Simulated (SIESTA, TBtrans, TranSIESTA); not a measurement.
# Transport through Ti chain with one Al atom in line (relaxed at zero bias, lead layers held), part 2 of 4

A study of how the conductance of Ti chain with one Al atom in line (relaxed at zero bias, lead layers held) changes with the level of theory. The current runs along the third cell vector; the first and last atoms are layers of the leads.

SIESTA 5.4.2, TranSIESTA 5.4.2 and TBtrans 5.4.2; PBE, numerical atomic orbitals (DZP), PseudoDojo norm-conserving files converted to PSML; other levels are named step by step (the session's first sound run).

So far. Step 2 (Relaxation with the leads held): The path lists 11 of the run's 12 geometries; the energy of the last one is missing from the table. From the first geometry to the last the energy changes by -1.10 eV. Step 3 (One principal layer of the lead): SIESTA lists orbital radii in bohr. The longest on the lead's atoms, 7.61 bohr, is 4.03 Å, so two such orbitals overlap up to 8.05 Å; the nearest atoms of layers two apart are 11.50 Å apart.

### 4. The junction at zero bias, case PBE, DZP

This step: PBE, numerical atomic orbitals (DZP), PseudoDojo norm-conserving files converted to PSML; open system by non-equilibrium Green functions (TranSIESTA 5.4.2).

System of this step: Ti chain with one Al atom in line as built, then relaxed. The cell holds 13 atoms: 12 Ti and 1 Al. Its edges and angles: a = 9.000 Å, b = 9.000 Å, c = 29.987 Å, α = 90.0°, β = 90.0°, γ = 90.0°. Regions: left electrode layer, 4 atoms (4 Ti); scattering region, 5 atoms (4 Ti and 1 Al); right electrode layer, 4 atoms (4 Ti). Vacuum lies along a and b. The structure's axis is c.

The scattering region is made self-consistent with the leads attached; the density comes from a contour in the complex plane, and the charge is free to flow in or out.

Input file DEV.fdf:

```
SystemLabel DEV
NumberOfAtoms 13
NumberOfSpecies 2
%block ChemicalSpeciesLabel
  1 22 Ti
  2 13 Al
%endblock ChemicalSpeciesLabel
LatticeConstant 1.0 Ang
%block LatticeVectors
  9.000000 0.000000 0.000000
  0.000000 9.000000 0.000000
  0.000000 0.000000 29.987400
%endblock LatticeVectors
AtomicCoordinatesFormat Ang
%block AtomicCoordinatesAndAtomicSpecies
  4.500000 4.500000 1.150000 1
  4.500000 4.500000 3.450000 1
  4.500000 4.500000 5.750000 1
  4.500000 4.500000 8.050000 1
  4.500000 4.500000 10.519124 1
  4.500000 4.500000 12.447958 1
  4.500000 4.500000 14.993701 2
  4.500000 4.500000 17.539444 1
  4.500000 4.500000 19.468280 1
  4.500000 4.500000 21.937400 1
  4.500000 4.500000 24.237400 1
  4.500000 4.500000 26.537400 1
  4.500000 4.500000 28.837400 1
%endblock AtomicCoordinatesAndAtomicSpecies
XC.Functional GGA
XC.Authors PBE
PAO.BasisSize DZP
PAO.EnergyShift 0.01 Ry
PAO.SplitNorm 0.15
Mesh.Cutoff 300 Ry
ElectronicTemperature 300 K
Spin non-polarized
MaxSCFIterations 200
SCF.MustConverge true
SCF.DM.Tolerance 0.002
SCF.H.Tolerance 0.03 eV
TS.SCF.DM.Tolerance 0.0001
TS.SCF.H.Tolerance 2.205e-04 Ry
SCF.Mixer.Method Pulay
SCF.Mixer.Weight 0.1
SCF.Mixer.History 10
WriteMullikenPop 1
%block kgrid.MonkhorstPack
  1 0 0 0.0
  0 1 0 0.0
  0 0 6 0.0
%endblock kgrid.MonkhorstPack
%block TS.Elecs
  Left
  Right
%endblock TS.Elecs
%block TS.Elec.Left
  HS ELEC.TSHS
  DM-init bulk
  chemical-potential Left
  semi-inf-direction -A3
  electrode-position 1
  bulk true
  Eta 0.0001 eV
  Out-of-core true
  tbt.Out-of-core false
%endblock TS.Elec.Left
%block TS.Elec.Right
  HS ELEC.TSHS
  DM-init bulk
  chemical-potential Right
  semi-inf-direction +A3
  electrode-position end -1
  bulk true
  Eta 0.0001 eV
  Out-of-core true
  tbt.Out-of-core false
%endblock TS.Elec.Right
%block TS.ChemPots
  Left
  Right
%endblock TS.ChemPots
%block TS.ChemPot.Left
  mu V/2
  contour.eq
    begin
      C-Left
      T-Left
    end
%endblock TS.ChemPot.Left
%block TS.Contour.C-Left
  part circle
  from -80.0 eV + V/2 to -10 kT + V/2
  points 40
  method g-legendre
%endblock TS.Contour.C-Left
%block TS.Contour.T-Left
  part tail
  from prev to inf
  points 10
  method g-fermi
%endblock TS.Contour.T-Left
%block TS.ChemPot.Right
  mu -V/2
  contour.eq
    begin
      C-Right
      T-Right
    end
%endblock TS.ChemPot.Right
%block TS.Contour.C-Right
  part circle
  from -80.0 eV - V/2 to -10 kT - V/2
  points 40
  method g-legendre
%endblock TS.Contour.C-Right
%block TS.Contour.T-Right
  part tail
  from prev to inf
  points 10
  method g-fermi
%endblock TS.Contour.T-Right
TS.Elecs.Neglect.Principal true
TS.Contours.Eq.Pole 2.5 eV
%block TS.Contours.nEq
  neq
%endblock TS.Contours.nEq
%block TS.Contour.nEq.neq
  part line
  from -|V|/2 - 5 kT to |V|/2 + 5 kT
  delta 0.02 eV
  method mid-rule
%endblock TS.Contour.nEq.neq
SaveElectrostaticPotential true
DM.UseSaveDM true
SolutionMethod transiesta
TS.Voltage 0 eV
TS.SCF.dQ.Converge false
TS.Contours.nEq.Eta 0.005 eV
```

Started as:

```bash
OMP_NUM_THREADS=1 mpirun -n 2 siesta DEV.fdf > dzp.scf0.out
```

The log of the run:

```text
[set-up: chosen lines alone; mixer, timer, moment and ruler lines and repeats of a warning are left out throughout]
                           *  WELCOME TO SIESTA  *
reinit: Reading from file DEV.fdf
reinit: System Label: DEV
Semicore shell(s) with  8 electrons included in the valence for Ti
# WARNING: This information might be incomplete!
siesta: System type = chain
initatomlists: Number of atoms, orbitals, and projectors:     13   241   234
redata: Spin configuration                          = none
redata: Mesh Cutoff                                 =   300.0000 Ry
redata: Max. number of SCF Iter                     =      200
Total number of electrons:   147.000000
siesta: k-grid: Number of k-points = 4
ts: Voltage                                         =    0.0000 Volts
ts: Electronic temperature                          =  300.000000 K
ts: Solution method                                 =    BTD
ts:           >> Electrodes <<
ts: >> Left
ts:   Semi-infinite direction for electrode         = negative wrt. E3
ts:   Chemical shift                                =    0.000000 eV
ts:   Electronic temperature                        =  300.000000 K
ts:   Bulk H, S in electrode region                 =    T
ts: >> Right
ts:   Semi-infinite direction for electrode         = positive wrt. E3
ts:   Chemical shift                                =    0.000000 eV
ts:   Electronic temperature                        =  300.000000 K
ts:   Bulk H, S in electrode region                 =    T
ts:            >> Residual contour <<
ts:    Number of poles                              =   16
ts:          >> Equilibrium contour <<
 Left principal cell is perfect!
 Right principal cell is perfect!
Attempting to read DM, EDM from TSDE file... Failed...
Attempting to read DM from file... Failed...
transiesta: Initialization run using siesta
InitMesh: MESH = 96 x 96 x 320 = 2949120
InitMesh: Mesh cutoff (required, used) =   300.000   314.456 Ry
[...]
iscf     Eharris(eV)        E_KS(eV)     FreeEng(eV)     dDmax    Ef(eV) dHmax(eV)
   scf:    1   -19327.676928   -19379.540916   -19379.606573  1.356406 -3.444142  5.600282
   scf:    2   -19375.806317   -19380.927862   -19380.984549  0.219065 -3.312440  6.111479
   scf:    3   -19381.767972   -19382.727148   -19382.789677  0.147650 -3.264979  4.232032
   scf:    4   -19381.892793   -19382.825783   -19382.886038  0.050359 -3.129570  3.257650
   scf:    5   -19382.274433   -19383.316547   -19383.383792  0.095926 -3.144020  4.048802
[... further lines left out ...]
ts-scf:  198    -6496.576635   -16027.590491   -16027.590491 29.186970 -2.880187354.343803
ts-q:    66.785    46.996     1.606    46.996   -30.200 -0.138E+02
ts-scf:  199   -22697.828580   -21509.374354   -21509.374354 18.981019 -2.880187282.668010
ts-q:    49.426    46.996     0.948    46.996   -23.028 -0.247E+02
ts-scf:  200   -22505.719124   -22837.198196   -22837.198196  9.819529 -2.880187261.959348
SCF_NOT_CONV: SCF did not converge in maximum number of steps (required).
[...]
Stopping Program from Node:    0
```

Run time: 4.9 min. Hardware: 2 MPI ranks of Arm Neoverse V2, shared host; peak memory 0.83 GiB.

No converged result was reached; the numbers in the log don't describe the system.

The cycle did not converge within its cap.

### 5. Self-consistent junction, 0 V, case basis TZP, energy shift 0.002 Ry

This step: PBE, numerical atomic orbitals (TZP), PseudoDojo norm-conserving files converted to PSML; open system by non-equilibrium Green functions (TranSIESTA 5.4.2).

Changed here: basis TZP, energy shift 0.002 Ry. A smaller basis is cheaper as a rule and a larger one more complete; the conductance shows what that is worth. The electrode was run again at this level first.

Changes to DEV.fdf since step 4:

```diff
@@ -31,4 +31,4 @@
 XC.Authors PBE
-PAO.BasisSize DZP
-PAO.EnergyShift 0.01 Ry
+PAO.BasisSize TZP
+PAO.EnergyShift 0.002 Ry
 PAO.SplitNorm 0.15
```

Started as:

```bash
OMP_NUM_THREADS=1 mpirun -n 2 siesta DEV.fdf > long.scf0.out
```

The log of the run:

```text
[...]
initatomlists: Number of atoms, orbitals, and projectors:     13   317   234
siesta: k-grid: Number of k-points = 4
ts: Voltage                                         =    0.0000 Volts
Attempting to read DM, EDM from TSDE file... Failed...
Attempting to read DM from file... Failed...
InitMesh: MESH = 96 x 96 x 320 = 2949120
[...]
iscf     Eharris(eV)        E_KS(eV)     FreeEng(eV)     dDmax    Ef(eV) dHmax(eV)
[...]
ts-scf:   59   -24713.367055   -24713.360146   -24713.360146  0.000209 -3.488209  0.001269
[...]
ts-q:    52.160    46.863     0.002    46.863     0.002  0.273E-01
ts-scf:   62   -24713.364898   -24713.364681   -24713.364681  0.000042 -3.488209  0.000209
[...]
SCF Convergence by DM+H criterion
max |DM_out - DM_in|         :     0.0000423505
max |H_out - H_in|      (eV) :     0.0002091233
     Q(TS) - Q(dev)          :     0.0273207292
SCF cycle converged after 62 iterations
Total charge                  [Q]  :    147.02732
Excess charge                [dQ]  :  2.73207E-02
siesta:         Total =  -19397.867175
siesta:         Fermi =      -3.488209
dhscf: Vacuum level (max, mean) =   -0.276106   -0.292266 eV
Job completed
```

Elapsed: 3.8 min, on 2 MPI ranks; peak memory 1.1 GiB.

The open region is not held to a fixed charge; it ends 0.027 electron over neutrality, which is small.

### 6. Transmission at zero bias, case basis TZP, energy shift 0.002 Ry

This step: PBE, numerical atomic orbitals (TZP), PseudoDojo norm-conserving files converted to PSML; open system by non-equilibrium Green functions (TBtrans 5.4.2).

With the Hamiltonian fixed, the transmission follows on an energy grid along the real axis; no further self-consistency is needed.

Input file TBT.fdf:

```
TS.Voltage 0 eV
%block TBT.k
  1 0 0 0.0
  0 1 0 0.0
  0 0 1 0.0
%endblock TBT.k
%block TBT.Contour.line
  from -2.0125 eV to 2.0125 eV
  delta 0.025 eV
  method mid-rule
%endblock TBT.Contour.line
TBT.T.Bulk true
TBT.DOS.Gf true
TBT.T.Eig 3
TBT.Elecs.Eta 0.0001 eV
TBT.DOS.A true
TBT.Current.Orb true
%include DEV.fdf
```

Started as:

```bash
OMP_NUM_THREADS=1 mpirun -n 2 tbtrans TBT.fdf > long.tbt0.out
```

The log of the run:

```text
[set-up: chosen lines alone; mixer, timer, moment and ruler lines and repeats of a warning are left out throughout]
                           *  WELCOME TO TBtrans  *
reinit: Reading from file TBT.fdf
reinit: System Label: DEV
tbt: Number of transport k-points = 1
tbt: Electronic temperature (reference)             =  300.0000 K
tbt: No applied bias
tbt:           >> Electrodes <<
tbt: >> Left
tbt:   Chemical shift                               =    0.000000 eV
tbt:   Electronic temperature                       =  300.000000 K
tbt:   Electrode self-energy imaginary Eta          =  0.1000E-03 eV
tbt: >> Right
tbt:   Chemical shift                               =    0.000000 eV
tbt:   Electronic temperature                       =  300.000000 K
tbt:   Electrode self-energy imaginary Eta          =  0.1000E-03 eV
ts:              >> TBtrans contour <<
 Left principal cell is perfect!
 Right principal cell is perfect!
Region (5): [A]-device
  [ 5 -- 9 ]
  [ 1 -- 4 ]
  [ 5 -- 8 ]
  [ 10 -- 13 ]
  [ 6 -- 9 ]
Region (3): [TRI] device region
tbt: [memory] sum of electrode and sparse: 2.215 MB
tbt: Estimated file size of DEV.TBT.nc: 8.236 MB
[...]
Currents (ensure entire Fermi function window):
Left -> Right, V [V] / I [A]:  0.00000     V /  0.00000     A
Left -> Right, V [V] / P [W]:  0.00000     V /  0.00000     W
```

Elapsed: 8.3 s, on 2 MPI ranks; peak memory 0.18 GiB.

Numbers from this step:

| Item | Value |
| --- | --- |
| transmission at the Fermi level | 0.7932 |
| open channels of the lead | 5.990 |
| conductance | 0.8813 G₀ |
| thermopower | -49.47 μV/K |

One spin. Table of transmission by energy, zero at the Fermi level:

```tsv
energy (eV)	transmission
-2.000	0.390
-1.900	0.590
-1.800	0.777
-1.700	0.902
-1.600	0.959
-1.500	0.976
-1.400	0.963
-1.325	2.65
-1.300	1.83
-1.200	0.858
-1.100	0.317
-1.050	0.700
-1.000	0.184
-0.900	0.357
-0.800	0.402
-0.700	0.430
-0.600	0.448
-0.500	0.462
-0.400	0.474
-0.300	0.487
-0.200	0.507
-0.100	0.553
0.000	0.793
0.100	1.94
0.125	2.45
0.200	0.939
0.300	0.515
0.400	0.450
0.500	0.430
0.600	0.420
0.700	0.416
0.800	0.414
0.900	0.413
1.000	0.414
1.100	0.415
1.200	0.418
1.300	0.423
1.400	0.429
1.500	0.436
1.600	0.445
1.700	0.457
1.800	0.470
1.900	0.486
2.000	0.504
```

Mulliken DOS an atom, one spin over height of the atomic layer and energy from the Fermi level.

Ten even steps from '0' (0.07 states/eV) to '9' (5.26 states/eV), each cell a mean:
```
00000
00000
00000
00000
00000
00000
10001
00000
01010
12121
99899
00100
00000
00000
00000
11011
21012
22022
32023
00000
00000
00000
```
Columns: height of the atomic layer (Å) from 10.5 to 19.5 (not evenly spaced); rows upwards: energy from the Fermi level (eV) from -2 to 2.

One spin. The open channels of the lead by energy, zero at the Fermi level:

energy (eV), open channels of the lead and a bar from the least value:
```
   -2.000       1.00 
   -1.900       1.00 
   -1.800       1.00 
   -1.700       1.00 
   -1.600       1.00 
   -1.500       1.00 
   -1.400       1.00 
   -1.300       2.99 ############
   -1.200       3.00 ############
   -1.100       3.00 ############
   -1.000       3.99 ##################
   -0.900       4.00 ##################
   -0.800       4.00 ##################
   -0.700       4.00 ##################
   -0.600       4.00 ##################
   -0.500       4.00 ##################
   -0.400       4.00 ##################
   -0.300       4.00 ##################
   -0.200       4.00 ##################
   -0.100       4.00 ##################
    0.000       5.99 ##############################
    0.100       5.99 ##############################
    0.200       6.00 ##############################
    0.300       6.00 ##############################
    0.400       6.00 ##############################
    0.500       6.00 ##############################
    0.600       6.00 ##############################
    0.700       6.00 ##############################
    0.800       5.99 ##############################
    0.900       4.00 ##################
    1.000       4.00 ##################
    1.100       4.00 ##################
    1.200       4.00 ##################
    1.300       4.00 ##################
    1.400       4.00 ##################
    1.500       3.99 ##################
    1.600       2.00 ######
    1.700       2.00 ######
    1.800       2.00 ######
    1.900       2.00 ######
    2.000       2.00 ######
```

The density of states, device has structure finer than the step of the table below, so its rows give means over 0.2 eV, whole bins alone (the curve runs from -2 to 2 eV). Peaks (eV: height): -1.38: 10.2, -1.32: 23.3, -1.05: 34.1, 0.03: 33.4.

One spin; device region. The density of states, device by energy, zero at the Fermi level; means over each step:

energy (eV), density of states, device (states/eV) and a bar:
```
     -1.8        1.7 ##
     -1.6        1.5 ##
     -1.4        6.0 ##########
     -1.2        7.0 ############
     -1.0        8.0 ##############
     -0.8        2.8 ####
     -0.6        2.1 ###
     -0.4        1.8 ##
     -0.2        1.8 ##
      0.0       16.8 ##############################
      0.2       12.4 ######################
      0.4        3.0 ####
      0.6        2.2 ###
      0.8        2.5 ####
      1.0        1.0 #
      1.2        1.0 #
      1.4        1.0 #
      1.6        0.6 
      1.8        0.7
```

Eigenchannel transmission against energy, zero at the Fermi level:

```tsv
energy (eV)	channel 1	channel 2	channel 3
-2.000	0.390	3.7e-11	2.3e-12
-1.900	0.590	3.7e-11	3.9e-12
-1.800	0.777	3.7e-11	8.3e-12
-1.700	0.902	3.7e-11	2.5e-11
-1.600	0.959	1.2e-10	1.2e-10
-1.500	0.976	1.5e-9	1.5e-9
-1.400	0.963	4.6e-7	4.6e-7
-1.300	0.890	0.468	0.468
-1.200	0.640	0.109	0.109
-1.100	0.217	0.0500	0.0500
-1.000	0.118	0.0307	0.0307
-0.900	0.310	0.0225	0.0225
-0.800	0.364	0.0186	0.0186
-0.700	0.395	0.0168	0.0168
-0.600	0.415	0.0164	0.0164
-0.500	0.427	0.0173	0.0173
-0.400	0.435	0.0196	0.0196
-0.300	0.438	0.0243	0.0243
-0.200	0.439	0.0340	0.0340
-0.100	0.439	0.0571	0.0571
0.000	0.437	0.137	0.137
0.100	0.728	0.728	0.434
0.200	0.430	0.251	0.251
0.300	0.427	0.0430	0.0430
0.400	0.423	0.0127	0.0127
0.500	0.420	0.00430	0.00430
0.600	0.417	0.00127	0.00127
0.700	0.415	2.1e-4	2.1e-4
0.800	0.414	1.9e-4	1.8e-4
0.900	0.413	1.8e-4	1.7e-4
1.000	0.413	1.8e-4	1.8e-4
1.100	0.415	1.9e-4	1.8e-4
1.200	0.418	2.1e-4	2.0e-4
1.300	0.422	2.3e-4	2.2e-4
1.400	0.428	2.3e-4	2.3e-4
1.500	0.436	1.0e-4	9.6e-5
1.600	0.445	9.5e-5	4.7e-10
1.700	0.456	1.1e-4	4.7e-9
1.800	0.470	1.4e-4	9.9e-8
1.900	0.485	1.8e-4	1.3e-7
2.000	0.503	2.3e-4	3.0e-9
```

The conductance is 0.881 G0. That is a thermal mean; T at the Fermi level itself gives 0.793 G0. By hand: With G0 = 2e²/h = 77.48 µS, G = 0.881 × 77.48 µS = 68.3 µS, a resistance of 14.6 kΩ.

### 7. The junction at zero bias, case periodic cell

This step: PBE, numerical atomic orbitals (DZP), PseudoDojo norm-conserving files converted to PSML; periodic run of the junction (SIESTA 5.4.2).

Changed here: periodic cell. A periodic run needs no contour and no self-energies in its cycle; at zero bias it agrees with the open one where the leads screen well.

Changes to DEV.fdf since step 5:

```diff
@@ -31,4 +31,4 @@
 XC.Authors PBE
-PAO.BasisSize TZP
-PAO.EnergyShift 0.002 Ry
+PAO.BasisSize DZP
+PAO.EnergyShift 0.01 Ry
 PAO.SplitNorm 0.15
@@ -39,6 +39,4 @@
 SCF.MustConverge true
-SCF.DM.Tolerance 0.002
-SCF.H.Tolerance 0.03 eV
-TS.SCF.DM.Tolerance 0.0001
-TS.SCF.H.Tolerance 2.205e-04 Ry
+SCF.DM.Tolerance 0.0001
+SCF.H.Tolerance 0.001 eV
 SCF.Mixer.Method Pulay
@@ -135,5 +133,3 @@
 DM.UseSaveDM true
-SolutionMethod transiesta
-TS.Voltage 0 eV
-TS.SCF.dQ.Converge false
-TS.Contours.nEq.Eta 0.005 eV
+SolutionMethod diagon
+TS.HS.Save true
```

Started as:

```bash
OMP_NUM_THREADS=1 mpirun -n 2 siesta DEV.fdf > periodic.scf0.out
```

The log of the run:

```text
[...]
initatomlists: Number of atoms, orbitals, and projectors:     13   241   234
siesta: k-grid: Number of k-points = 4
Attempting to read DM from file... Failed...
InitMesh: MESH = 96 x 96 x 320 = 2949120
[...]
iscf     Eharris(eV)        E_KS(eV)     FreeEng(eV)     dDmax    Ef(eV) dHmax(eV)
[...]
scf:   32   -19384.686004   -19384.686006   -19384.898146  0.000030 -2.765547  0.002218
   scf:   33   -19384.686000   -19384.686003   -19384.898147  0.000034 -2.765485  0.001063
   scf:   34   -19384.685999   -19384.686001   -19384.898147  0.000037 -2.765465  0.001101
   scf:   35   -19384.686001   -19384.686001   -19384.898147  0.000003 -2.765463  0.000943
[...]
SCF Convergence by DM+H criterion
max |DM_out - DM_in|         :     0.0000030678
max |H_out - H_in|      (eV) :     0.0009430515
SCF cycle converged after 35 iterations
siesta:         Total =  -19384.686001
siesta:         Fermi =      -2.765463
dhscf: Vacuum level (max, mean) =   -0.013030   -0.103924 eV
Job completed
```

Elapsed: 56 s, on 2 MPI ranks; peak memory 0.81 GiB.

Counted from each run's Fermi level, the end layer's on-site energies lie 0.0065 eV from those of the bulk electrode, a small step on average.

(Continued in part 3 of 4.)

[Logs are printed without paths, hosts, clocks, repeated set-up lines and the standing remarks that a program may print on its own settings, such as how far it seeks lower states.]

[Hosts, paths, dates, database ids (printed as entryN), source tags and the programs' standing remarks are cut or masked in the printed files.]

[The hand estimate by Mott's formula is printed only where it lies within 25 % of the full integral.]
